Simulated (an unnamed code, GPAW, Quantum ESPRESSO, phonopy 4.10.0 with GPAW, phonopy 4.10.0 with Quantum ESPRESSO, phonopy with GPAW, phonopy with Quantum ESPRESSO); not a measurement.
## NiTe2 (P-3m1): what a setting does to phonons from forces

Which setting is enough for the force constants of NiTe2 (P-3m1)?

Calculated with Quantum ESPRESSO 7.5; DFT LDA, plane waves, GBRV ultrasoft pseudopotentials (first level).

### 1. The structure

The cell holds 3 atoms: 1 Ni and 2 Te. Its edges and angles: a = 3.680 Å, b = 3.680 Å, c = 20.000 Å, α = 90.0°, β = 90.0°, γ = 120.0°. Vacuum lies along c.

### 2. A first look

A cheap run with smearing and empty bands tells whether the crystal has a gap, which sets the smearing width and the k meshes later on.

This step: DFT LDA, scalar-relativistic, plane waves, PAW; PAW set soft_1 (unnamed code).

input.yaml reads:

```yaml
crystal:
  lattice:
    - [3.68, 0.0, 0.0]
    - [-1.84, 3.18697, 0.0]
    - [0.0, 0.0, 20.0]
  atoms:
    - { symbol: Ni, position: [0.0, 0.0, 0.5] }
    - { symbol: Te, position: [0.333333, 0.666667, 0.5828] }
    - { symbol: Te, position: [0.666667, 0.333333, 0.4172] }
kpoints:
  mp_grid: { grid: [6, 6, 1] }
hamiltonian:
  xc: lda
  pseudopotentials: { kind: paw, paw: { folder: soft_1 }, xc_functional: pbe }
scf:
  occupations: { method: gaussian, width: 0.1 }
output:
  forces: true
  stress: true
  eigenvalues: true
```

Started as:

```sh
dft run input.yaml --threads 4 --pin off --max-ram 9216MiB --backend cpu --events-out ev --progress --plain --runs-dir out
```

Numbers of over 12 decimals in the logs are rounded to 6 here.

Output:

```text
Warning: the atoms were moved onto the symmetric positions of the space group found under crystal.symmetry.tolerance 1.0e-5 (fractional; no operation is sought that the atoms, as they stand in a round, miss by more than twice it, and no atom is moved by as much as it), and the run uses the moved positions. Before a round's move an operation carried an atom to 3.68e-6 Å from where it should land, the largest such dist [...]
Engine: dft, x86_64-unknown-linux-gnu
Pseudopotentials: kind: paw
Pseudopotential: Ni, paw, valence charge 18, recommended cutoff 420 eV (normal), soft_1/Ni.paw
Pseudopotential: Te, paw, valence charge 16, recommended cutoff 420 eV (normal), soft_1/Te.paw
Functional definition: SPW92
  exchange = slater_x
  correlation = pw_c
Crystal: 3 atoms, lattice volume = 234.561 Å³
Basis set: ecut = 420 eV, 4603 PW (Γ)
[...]
E_smearing   = -0.019735  (= −TS)
  E_closure    = -0.000000  (closes the sum)
  Σ components = -19427.589332   (vs F -19427.589332, Δ=0.00e0)
--- Forces (eV/Å), atoms counted from 1 ---
  atom   1  Ni     0.00000000     0.00000000     0.00000000
  atom   2  Te    -0.00000000     0.00000000    -1.79952704
  atom   3  Te     0.00000000    -0.00000000     1.79952704
  max |Σ_I F_I| component: 2.22e-16 eV/Å
--- Stress (GPa, compression-positive) ---
       -3.252970       0.000000      -0.000000
        0.000000      -3.252970       0.000000
       -0.000000      -0.000000      -4.070585
  P = ⅓ Tr σ = -3.5255 GPa (-35.255 kbar)
--- Band table (eV; the first three rows and the last of 7) ---
  k-point 0: bands = [... 21 lower, -1.6904, -1.6334, 1.0971, 1.0971, 1.9019, 1.9019, 3.7403, 4.4677, ... 1 higher]
  k-point 1: bands = [... 21 lower, -1.7714, -1.1997, -0.4531, 0.3830, 0.5512, 1.6107, 4.2543, 4.7815, ... 1 higher]
  k-point 2: bands = [... 21 lower, -1.8718, -1.7530, -1.1695, -0.4168, 0.2204, 1.2347, 3.6362, 5.0806, ... 1 higher]
  k-point 6: bands = [... 21 lower, -2.6038, -1.5814, -1.2388, -1.2388, 0.0708, 0.0708, 3.5596, 5.7326, ... 1 higher]
[key lines of the parts left out:]
SCF converged after 10 iterations
Free energy (F): -19427.589332 eV
Fermi energy:    -0.033920 eV
```

It took 1.6 s on 4 threads of Intel Xeon at 2.70GHz, shared host; peak memory 0.52 GiB; 3.8 s of CPU time.

Worked out from the results:

| Quantity | Value |
| --- | --- |
| gap on the k-mesh | 0 eV |
| area per atom | 3.909 Å² |

No gap opens on this mesh, so smearing is kept.

### 3. Relaxing the cell, Quantum ESPRESSO LDA

A level has its own equilibrium cell, which is sought here; levels that aren't relaxed below take the first one's cell. Plane waves with GBRV ultrasoft potentials: the basis doesn't move with the atoms and converges with the cutoff.

This step: DFT LDA, plane waves, GBRV ultrasoft pseudopotentials (Quantum ESPRESSO 7.5).

relax.py reads:

```python
import os
import numpy as np
from ase.io import read, write
from ase.calculators.espresso import Espresso, EspressoProfile
from ase.constraints import FixSymmetry
from ase.optimize import BFGS
from ase.filters import FrechetCellFilter

def calculator(label):
    return Espresso(profile=EspressoProfile(command='mpirun -n 4 pw.x -nk 4', pseudo_dir=os.path.abspath('pseudo')), directory=label,
                    pseudopotentials={'Ni': 'Ni.upf', 'Te': 'Te.upf'}, kpts=(15, 15, 1),
                    input_data=dict(ecutwfc=61.0, ecutrho=366.0, occupations='smearing', smearing='fd', degauss=0.00735, conv_thr=1e-10,
                                    mixing_beta=0.7, electron_maxstep=200, tprnfor=True, tstress=True, disk_io='none'))

atoms = read('POSCAR')
atoms.set_constraint(FixSymmetry(atoms, symprec=1e-3))
atoms.calc = calculator('relax')
opt = BFGS(FrechetCellFilter(atoms, mask=[1, 1, 0, 0, 0, 1]), trajectory='relax.traj')
if not opt.run(fmax=0.002, steps=80):
    raise RuntimeError('relaxation not converged')
print('cell', atoms.cell.cellpar().round(4), 'volume per atom', round(atoms.get_volume() / len(atoms), 4))
```

POSCAR reads:

```
Ni Te
 1.0000000000000000
     3.6800000000000002    0.0000000000000000    0.0000000000000000
    -1.8400000000000001    3.1869700000000001    0.0000000000000000
     0.0000000000000000    0.0000000000000000   20.0000000000000000
 Ni  Te 
   1   2
Direct
  0.0000000000000000  0.0000000000000000  0.5000000000000000
  0.3333329999999999  0.6666669999999999  0.5828000000000000
  0.6666670000000000  0.3333330000000000  0.4172000000000001
```

Started as:

```sh
python relax.py
```

Output:

```text
[banners, grids, parts of the stress and lines that vanish by symmetry left out]
[clock times left out]
Step          Energy          fmax
BFGS:    0    -5391.378252        1.647537
BFGS:    1    -5391.516112        1.474494
BFGS:    2    -5391.787544        1.080273
BFGS:    3    -5391.864103        0.367353
[...]
BFGS:   10    -5391.912494        0.003601
BFGS:   11    -5391.912496        0.000354
cell [  3.6527   3.6527  20.      90.      90.     120.    ] volume per atom 77.0295
```

Hardware: 4 MPI ranks.

Step by step:

```csv
step,energy less that of the first step (eV),largest force (eV/Å),volume (Å³)
1,0.0000,1.6475,234.56
2,-0.1379,1.4745,231.10
3,-0.4093,0.6567,208.41
4,-0.4859,0.3674,217.04
5,-0.4928,0.1948,215.74
6,-0.4953,0.1298,215.72
7,-0.5027,0.0009,216.90
8,-0.5147,0.1295,220.62
9,-0.5281,0.1688,227.10
10,-0.5333,0.0925,231.40
11,-0.5342,0.0036,231.07
12,-0.5342,0.0001,231.09
```

```csv
cell as run,before,after,change
a (Å),3.680,3.653,-0.7 %
b (Å),3.680,3.653,-0.7 %
```

The atoms that moved most (Å, along periodic axes as changes of fractional coordinates times the final cell, across vacuum about the mean position):

```csv
atom,dx,dy,dz,length
Te2,0.000,0.000,-0.261,0.261
Te3,0.000,0.000,0.261,0.261
```

The relaxed structure:

```
CELL_PARAMETERS angstrom
3.65266 0.00000 0.00000
-1.82633 3.16329 0.00000
0.00000 0.00000 20.00000
ATOMIC_POSITIONS crystal
Ni 0.00000 0.00000 0.50000
Te 0.33333 0.66667 0.56976
Te 0.66667 0.33333 0.43024
```

Worked out from the results:

```
area per atom : 3.851 Å²
```

The cutoff is raised for this step, since the stress converges more slowly than the forces and a low one would shrink the cell.

### 4. Displaced cells, Quantum ESPRESSO LDA (own cell)

At the zone centre all cells move alike, so single atoms of the unit cell are moved, by 0.02 Å along the few directions that symmetry leaves unlike. A plane-wave run of another program serves as the yardstick of the series.

forces.py reads:

```python
import os
import numpy as np
from ase.io import read, write
from ase.calculators.espresso import Espresso, EspressoProfile
from glob import glob

def calculator(label):
    return Espresso(profile=EspressoProfile(command='mpirun -n 4 pw.x -nk 4', pseudo_dir=os.path.abspath('pseudo')), directory=label,
                    pseudopotentials={'Ni': 'Ni.upf', 'Te': 'Te.upf'}, kpts=(15, 15, 1),
                    input_data=dict(ecutwfc=45.0, ecutrho=270.0, occupations='smearing', smearing='fd', degauss=0.00735, conv_thr=1e-10,
                                    mixing_beta=0.7, electron_maxstep=200, tprnfor=True, tstress=False, disk_io='none'))

forces = []
for name in sorted(glob('POSCAR-*')):
    atoms = read(name, format='vasp')
    atoms.calc = calculator(name.replace('POSCAR', 'disp'))
    forces.append(atoms.get_forces())
    print(name, 'energy', round(atoms.get_potential_energy(), 6), 'eV  largest force', round(float(abs(forces[-1]).max()), 5), 'eV/A', flush=True)
np.save('forces.npy', np.array(forces))
```

POSCAR reads:

```
Ni Te
 1.0000000000000000
     3.6526555764005249    0.0000000000000000    0.0000000000000000
    -1.8263277882002620    3.1632925204377460    0.0000000000000000
     0.0000000000000000    0.0000000000000000   20.0000000000000000
 Ni  Te 
   1   2
Direct
  0.0000000000000000  0.0000000000000000  0.5000000000000000
  0.3333333333333333  0.6666666666666666  0.5697603000000000
  0.6666666666666666  0.3333333333333333  0.4302397000000000
```

displace.py reads:

```python
import phonopy
from phonopy.interface.calculator import read_crystal_structure, write_supercells_with_displacements

cell, info = read_crystal_structure('POSCAR', interface_mode='vasp')
ph = phonopy.Phonopy(cell, supercell_matrix=[1, 1, 1], primitive_matrix='P')
ph.generate_displacements(distance=0.02, is_diagonal=False)
write_supercells_with_displacements('vasp', ph.supercell, ph.supercells_with_displacements)
ph.save('phonopy_disp.yaml')
print(len(ph.supercells_with_displacements), 'displaced supercells of', len(ph.supercell), 'atoms')
```

Started as:

```sh
python displace.py
python forces.py
```

Output:

```text
POSCAR-001 energy -5391.904078 eV  largest force 0.20409 eV/A
POSCAR-002 energy -5391.903959 eV  largest force 0.21671 eV/A
POSCAR-003 energy -5391.905071 eV  largest force 0.1066 eV/A
POSCAR-004 energy -5391.904742 eV  largest force 0.14109 eV/A
POSCAR-005 energy -5391.90465 eV  largest force 0.15057 eV/A
```

The largest force components lie between 0.11 and 0.22 eV/Å. The forces are taken at 45 Ry, well under the cutoff of the relaxation, so they carry a larger basis error.

### 5. Force constants by phonopy, Quantum ESPRESSO LDA (own cell)

Forces over shifts give the constants, symmetry fills in the rest, and the drift of the forces is removed so that the acoustic modes vanish at Γ.

phonons.py reads:

```python
import numpy as np
import phonopy

ph = phonopy.load('phonopy_disp.yaml', produce_fc=False, is_nac=False)
f = np.load('forces.npy')
ph.forces = f - f.mean(axis=1, keepdims=True)
ph.produce_force_constants()
ph.symmetrize_force_constants()
ph.run_qpoints([[0, 0, 0]])
print('THz', np.round(ph.qpoints.frequencies[0], 3))
ph.set_irreps([0, 0, 0], degeneracy_tolerance=0.05)
ph.show_irreps()
```

Started as:

```sh
python phonons.py
```

Output:

```text
THz [-0.    -0.     0.     3.263  3.263  4.192  7.229  7.229  7.448]

-------------------------------
  Irreducible representations
-------------------------------
q-point: [0. 0. 0.]
Point group: -3m
Point group at q-point: -3m

Original rotation matrices:

     1         2         3         4         5         6
 --------  --------  --------  --------  --------  --------
  1  0  0  -1  0  0   0 -1  0   0  1  0  -1  1  0   1 -1  0
  0  1  0   0 -1  0   1 -1  0  -1  1  0  -1  0  0   1  0  0
  0  0  1   0  0 -1   0  0  1   0  0 -1   0  0  1   0  0 -1

     7         8         9        10        11        12
 --------  --------  --------  --------  --------  --------
  0  1  0   0 -1  0   1 -1  0  -1  1  0  -1  0  0   1  0  0
  1  0  0  -1  0  0   0 -1  0   0  1  0  -1  1  0   1 -1  0
  0  0 -1   0  0  1   0  0 -1   0  0  1   0  0 -1   0  0  1

Transformation matrix:

 1.000 -0.000  0.000
 0.000  1.000  0.000
 0.000  0.000  1.000

Rotation matrices after transformation matrix:

     E         i        C3        S6        C3        S6
 --------  --------  --------  --------  --------  --------
  1  0  0  -1  0  0   0 -1  0   0  1  0  -1  1  0   1 -1  0
  0  1  0   0 -1  0   1 -1  0  -1  1  0  -1  0  0   1  0  0
  0  0  1   0  0 -1   0  0  1   0  0 -1   0  0  1   0  0 -1

    C2'       sgd       C2'       sgd       C2'       sgd
 --------  --------  --------  --------  --------  --------
  0  1  0   0 -1  0   1 -1  0  -1  1  0  -1  0  0   1  0  0
  1  0  0  -1  0  0   0 -1  0   0  1  0  -1  1  0   1 -1  0
  0  0 -1   0  0  1   0  0 -1   0  0  1   0  0 -1   0  0  1

Character table:

  1 (   0.000): Not found. Try adjusting tolerance value in IRREPS.
    ( 3,   0.0) ( 3, 180.0) ( 0,   0.0) ( 0,   0.0) ( 0,   0.0) ( 0,   0.0)
    ( 1, 180.0) ( 1,   0.0) ( 1, 180.0) ( 1,   0.0) ( 1, 180.0) ( 1,   0.0)

  4 (   3.263): Eg
    ( 2,   0.0) ( 2,   0.0) ( 1, 180.0) ( 1, 180.0) ( 1, 180.0) ( 1, 180.0)
    ( 0,   0.0) ( 0,   0.0) ( 0,   0.0) ( 0,   0.0) ( 0,   0.0) ( 0,   0.0)

  6 (   4.192): A1g
    ( 1,   0.0) ( 1,   0.0) ( 1,   0.0) ( 1,   0.0) ( 1,   0.0) ( 1,   0.0)
    ( 1,   0.0) ( 1,   0.0) ( 1,   0.0) ( 1,   0.0) ( 1,   0.0) ( 1,   0.0)

  7 (   7.229): Eu
    ( 2,   0.0) ( 2, 180.0) ( 1, 180.0) ( 1,   0.0) ( 1, 180.0) ( 1,   0.0)
    ( 0,   0.0) ( 0,   0.0) ( 0,   0.0) ( 0,   0.0) ( 0,   0.0) ( 0,   0.0)

  9 (   7.448): A2u
    ( 1,   0.0) ( 1, 180.0) ( 1,   0.0) ( 1, 180.0) ( 1,   0.0) ( 1, 180.0)
    ( 1, 180.0) ( 1,   0.0) ( 1, 180.0) ( 1,   0.0) ( 1, 180.0) ( 1,   0.0)
```

Numbers from this step:

```
highest optical zone-centre mode (no LO-TO term) : 248.4 cm⁻¹
lowest optical zone-centre mode                  : 108.8 cm⁻¹
```

No LO-TO term; unit eigenvectors of the mass-weighted matrix. The modes at Γ (shares of kinetic energy by element, %):

```csv
mode,frequency (cm⁻¹),Ni %,Te %
1,0.0,19,81
2,0.0,19,81
3,0.0,19,81
4,108.8,0,100
5,108.8,0,100
6,139.8,0,100
7,241.1,81,19
8,241.1,81,19
9,248.4,81,19
```

Displacements in mode 5 (108.8 cm⁻¹), the largest set to 1:
```
Ni1  0.00  0.00  0.00
Te2  1.00  0.74  0.00
Te3 -1.00 -0.74  0.00
```

Displacements in mode 9 (248.4 cm⁻¹), the largest set to 1:
```
Ni1  0.00  0.00  1.00
Te2  0.00  0.00 -0.23
Te3  0.00  0.00 -0.23
```

The lowest optical mode at Γ lies at 109 cm⁻¹.

### 6. Displaced cells, cutoff 800 eV

The cutoff sets the plane-wave basis or, with atomic orbitals, the real-space grid on which the energy ripples as atoms move; second derivatives magnify both errors, so it is scanned. Plane waves don't move with the atoms and converge with the cutoff; the PAW setups add fixed atomic parts.

This step: DFT LDA, scalar-relativistic, plane waves, GPAW PAW setups (GPAW 26.7.0).

forces.py reads:

```python
import os
import numpy as np
from ase.io import read, write
from gpaw import GPAW, PW, FermiDirac
from glob import glob
from ase.parallel import parprint, world

def calculator(label):
    return GPAW(mode=PW(800), xc='LDA', kpts={'size': (15, 15, 1), 'gamma': True}, occupations=FermiDirac(0.1),
                convergence={'forces': 1e-4, 'density': 1e-7}, maxiter=200, txt=label + '.txt')

forces = []
for name in sorted(glob('POSCAR-*')):
    atoms = read(name, format='vasp')
    atoms.calc = calculator(name.replace('POSCAR', 'disp'))
    forces.append(atoms.get_forces())
    parprint(name, 'energy', round(atoms.get_potential_energy(), 6), 'eV  largest force', round(float(abs(forces[-1]).max()), 5), 'eV/A', flush=True)
if world.rank == 0:
    np.save('forces.npy', np.array(forces))
```

POSCAR is that of step 4.

displace.py is that of step 4.

Started as:

```sh
python displace.py
mpirun -n 4 gpaw python forces.py
```

Output:

```text
POSCAR-001 energy -16.586637 eV  largest force 0.30664 eV/A
POSCAR-002 energy -16.586323 eV  largest force 0.40696 eV/A
POSCAR-003 energy -16.587517 eV  largest force 0.30889 eV/A
POSCAR-004 energy -16.580323 eV  largest force 0.44208 eV/A
POSCAR-005 energy -16.593541 eV  largest force 0.27189 eV/A
```

The largest force components lie between 0.27 and 0.44 eV/Å.

### 7. From forces to phonons, cutoff 800 eV

phonons.py is that of step 5.

Started as:

```sh
python phonons.py
```

Output:

```text
THz [-0.     0.     0.     3.097  3.097  4.066  6.872  6.872  7.164]

-------------------------------
  Irreducible representations
-------------------------------
q-point: [0. 0. 0.]
Point group: -3m
Point group at q-point: -3m

Original rotation matrices:

     1         2         3         4         5         6
 --------  --------  --------  --------  --------  --------
  1  0  0  -1  0  0   0 -1  0   0  1  0  -1  1  0   1 -1  0
  0  1  0   0 -1  0   1 -1  0  -1  1  0  -1  0  0   1  0  0
  0  0  1   0  0 -1   0  0  1   0  0 -1   0  0  1   0  0 -1

     7         8         9        10        11        12
 --------  --------  --------  --------  --------  --------
[...]
Transformation matrix:

 1.000 -0.000  0.000
 0.000  1.000  0.000
 0.000  0.000  1.000

Rotation matrices after transformation matrix:

     E         i        C3        S6        C3        S6
 --------  --------  --------  --------  --------  --------
[...]
C2'       sgd       C2'       sgd       C2'       sgd
 --------  --------  --------  --------  --------  --------
[...]
1  0  0  -1  0  0   0 -1  0   0  1  0  -1  1  0   1 -1  0
  0  0 -1   0  0  1   0  0 -1   0  0  1   0  0 -1   0  0  1

Character table:

  1 (  -0.000): Not found. Try adjusting tolerance value in IRREPS.
    ( 3,   0.0) ( 3, 180.0) ( 0,   0.0) ( 0,   0.0) ( 0,   0.0) ( 0,   0.0)
    ( 1, 180.0) ( 1,   0.0) ( 1, 180.0) ( 1,   0.0) ( 1, 180.0) ( 1,   0.0)

  4 (   3.097): Eg
    ( 2,   0.0) ( 2,   0.0) ( 1, 180.0) ( 1, 180.0) ( 1, 180.0) ( 1, 180.0)
[...]
6 (   4.066): A1g
[...]
7 (   6.872): Eu
[...]
9 (   7.164): A2u
    ( 1,   0.0) ( 1, 180.0) ( 1,   0.0) ( 1, 180.0) ( 1,   0.0) ( 1, 180.0)
    ( 1, 180.0) ( 1,   0.0) ( 1, 180.0) ( 1,   0.0) ( 1, 180.0) ( 1,   0.0)
```

The highest optical mode goes from 248 cm⁻¹ in the first run to 239 cm⁻¹ in the same cell.

### 8. The two compared: Quantum ESPRESSO LDA GBRV ultrasoft 45 (own cell) and GPAW LDA 800

Modes are matched by rank at each shared wavevector, so modes of unlike symmetry can be paired where their order differs.

Worked out from the results:

```
root-mean-square difference : 8.69 cm⁻¹
largest difference          : 11.93 cm⁻¹
```

Mode numbers are those of the first run; the acoustic modes at Γ are left out. Frequencies side by side, by row:

```csv
q (reciprocal lattice),mode,Quantum ESPRESSO LDA GBRV ultrasoft 45 (own cell) (cm⁻¹),GPAW LDA 800 (cm⁻¹)
0 0 0,4,108.8,103.3
0 0 0,5,108.8,103.3
0 0 0,6,139.8,135.6
0 0 0,7,241.1,229.2
0 0 0,8,241.1,229.2
0 0 0,9,248.4,239
```

The largest difference on the solved modes is 11.9 cm⁻¹, 4.8 % of the first level's highest frequency, between 241 and 229 cm⁻¹ as paired by rank.

### 9. Forces on displaced atoms, cutoff 200 eV

forces.py: that of step 6 with these lines changed.

```diff
@@ -8,3 +8,3 @@
 def calculator(label):
-    return GPAW(mode=PW(800), xc='LDA', kpts={'size': (15, 15, 1), 'gamma': True}, occupations=FermiDirac(0.1),
+    return GPAW(mode=PW(200), xc='LDA', kpts={'size': (15, 15, 1), 'gamma': True}, occupations=FermiDirac(0.1),
                 convergence={'forces': 1e-4, 'density': 1e-7}, maxiter=200, txt=label + '.txt')
```

POSCAR is that of step 6.

displace.py is that of step 6.

Started as:

```sh
python displace.py
mpirun -n 4 gpaw python forces.py
```

Output:

```text
POSCAR-001 energy -15.614179 eV  largest force 0.23718 eV/A
POSCAR-002 energy -15.613835 eV  largest force 0.33921 eV/A
POSCAR-003 energy -15.615104 eV  largest force 0.23946 eV/A
POSCAR-004 energy -15.609293 eV  largest force 0.37401 eV/A
POSCAR-005 energy -15.619776 eV  largest force 0.20268 eV/A
```

The largest force components lie between 0.20 and 0.37 eV/Å.

### 10. From forces to phonons, cutoff 200 eV

phonons.py is that of step 7.

Started as:

```sh
python phonons.py
```

Output:

```text
THz [-0.     0.     0.     3.13   3.13   4.079  6.957  6.957  7.275]

-------------------------------
  Irreducible representations
-------------------------------
q-point: [0. 0. 0.]
Point group: -3m
Point group at q-point: -3m

Original rotation matrices:

     1         2         3         4         5         6
 --------  --------  --------  --------  --------  --------
  1  0  0  -1  0  0   0 -1  0   0  1  0  -1  1  0   1 -1  0
  0  1  0   0 -1  0   1 -1  0  -1  1  0  -1  0  0   1  0  0
  0  0  1   0  0 -1   0  0  1   0  0 -1   0  0  1   0  0 -1

     7         8         9        10        11        12
 --------  --------  --------  --------  --------  --------
[...]
Transformation matrix:

 1.000 -0.000  0.000
 0.000  1.000  0.000
 0.000  0.000  1.000

Rotation matrices after transformation matrix:

     E         i        C3        S6        C3        S6
 --------  --------  --------  --------  --------  --------
[...]
C2'       sgd       C2'       sgd       C2'       sgd
 --------  --------  --------  --------  --------  --------
[...]
1  0  0  -1  0  0   0 -1  0   0  1  0  -1  1  0   1 -1  0
  0  0 -1   0  0  1   0  0 -1   0  0  1   0  0 -1   0  0  1

Character table:

  1 (  -0.000): Not found. Try adjusting tolerance value in IRREPS.
    ( 3,   0.0) ( 3, 180.0) ( 0,   0.0) ( 0,   0.0) ( 0,   0.0) ( 0,   0.0)
    ( 1, 180.0) ( 1,   0.0) ( 1, 180.0) ( 1,   0.0) ( 1, 180.0) ( 1,   0.0)

  4 (   3.130): Eg
    ( 2,   0.0) ( 2,   0.0) ( 1, 180.0) ( 1, 180.0) ( 1, 180.0) ( 1, 180.0)
[...]
6 (   4.079): A1g
[...]
7 (   6.957): Eu
[...]
9 (   7.275): A2u
    ( 1,   0.0) ( 1, 180.0) ( 1,   0.0) ( 1, 180.0) ( 1,   0.0) ( 1, 180.0)
    ( 1, 180.0) ( 1,   0.0) ( 1, 180.0) ( 1,   0.0) ( 1, 180.0) ( 1,   0.0)
```

The highest optical mode goes from 248 cm⁻¹ in the first run to 243 cm⁻¹ in the same cell.

[end of part 1 of 2]

[Host names and launcher messages were left out of these logs when they were recorded.]

[Logs are printed without paths, hosts, clocks, repeated set-up lines and the standing remarks that a program may print on its own settings, such as how far it seeks lower states.]

[Hosts, paths, dates, database ids (printed as entryN), source tags and the programs' standing remarks are cut or masked in the printed files.]
